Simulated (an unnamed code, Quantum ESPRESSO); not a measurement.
Consider AlNi in the L11 ordering, space group R-3m.

```cif
data_structure
_symmetry_space_group_name_H-M 'P 1'
_symmetry_Int_Tables_number 1
_cell_length_a 4.1179
_cell_length_b 4.1179
_cell_length_c 4.1179
_cell_angle_alpha 37.866
_cell_angle_beta 37.866
_cell_angle_gamma 37.866
_cell_volume 23.61
loop_
_atom_site_label
_atom_site_type_symbol
_atom_site_fract_x
_atom_site_fract_y
_atom_site_fract_z
_atom_site_occupancy
Al1 Al 0.00000 0.00000 0.00000 1
Ni2 Ni 0.50000 0.50000 0.50000 1
```

Computed with the unnamed code: DFT LDA, scalar-relativistic, plane waves, PAW. Run with cutoff 420 eV, 8×8×8 k-mesh, Methfessel-Paxton occupations, smearing width 0.2 eV, 12×12×12 scattering mesh, electron occupations off, 2×2×2 q-mesh. The resistivity is not converged: the component that moves most changes by 20 % between the two finest meshes at 300 K. The structure is a hand-built model.

The structure was built from a prototype and need not be the compound's stable phase.

Question: What does the calculation give for the Eliashberg function α²F against phonon energy?

λ = 2∫α²F(ω)/ω dω weights soft modes most: the lower half of the spectrum holds 58 % of the area but 76 % of λ. Twice the integral of α²F/ω over this curve gives λ = 0.20, half of it from below 18.8 meV. The most distinct maxima of the Eliashberg function α²F (α²F) lie at 18.4, 23.7, 24.5, 39.8 and 48.5 meV, the highest at 18.4 meV.

The Eliashberg function α²F has structure finer than the step of the table below, so its rows give means over 2 meV, whole bins alone (the curve runs from 0.206 to 52.6 meV). Peaks (meV: height): α²F 18.4: 0.182, 23.7: 0.104, 24.5: 0.176, 39.8: 0.0766, 43.1: 0.072, 48.5: 0.0913; α²F tr 18.4: 0.208, 23.7: 0.131, 24.5: 0.204, 40.2: 0.0834, 42.7: 0.062, 48.5: 0.108.

Eliashberg function α²F against phonon energy; means over each step:

```csv
phonon energy (meV),α²F,α²F tr
2,5.5e-5,8.0e-6
4,8.7e-4,2.8e-4
6,0.00403,0.00196
8,0.00820,0.00610
10,0.0169,0.0165
12,0.0392,0.0412
14,0.0606,0.0686
16,0.102,0.126
18,0.147,0.172
20,0.0583,0.0582
22,0.0657,0.0690
24,0.111,0.130
26,0.0427,0.0430
28,0.00928,0.00707
30,0.0116,0.00941
32,0.0152,0.0132
34,0.0215,0.0195
36,0.0260,0.0244
38,0.0455,0.0449
40,0.0598,0.0636
42,0.0401,0.0389
44,0.0482,0.0427
46,0.0285,0.0304
48,0.0649,0.0751
50,0.0655,0.0768
```

The run (unnamed code, DFPT phonons and electron-phonon coupling, LDA, AlNi, 2 atoms, k-mesh 8×8×8, cutoff 420 eV, q-mesh 2×2×2, dense mesh 12×12×12) took 87 s on 4 threads of Arm Neoverse V1, shared host.

[Logs are printed without paths, hosts, clocks, repeated set-up lines and the standing remarks that a program may print on its own settings, such as how far it seeks lower states.]

[Hosts, paths, dates, database ids (printed as entryN), source tags and the programs' standing remarks are cut or masked in the printed files.]

[This study's Quantum ESPRESSO runs used version 7.5.]
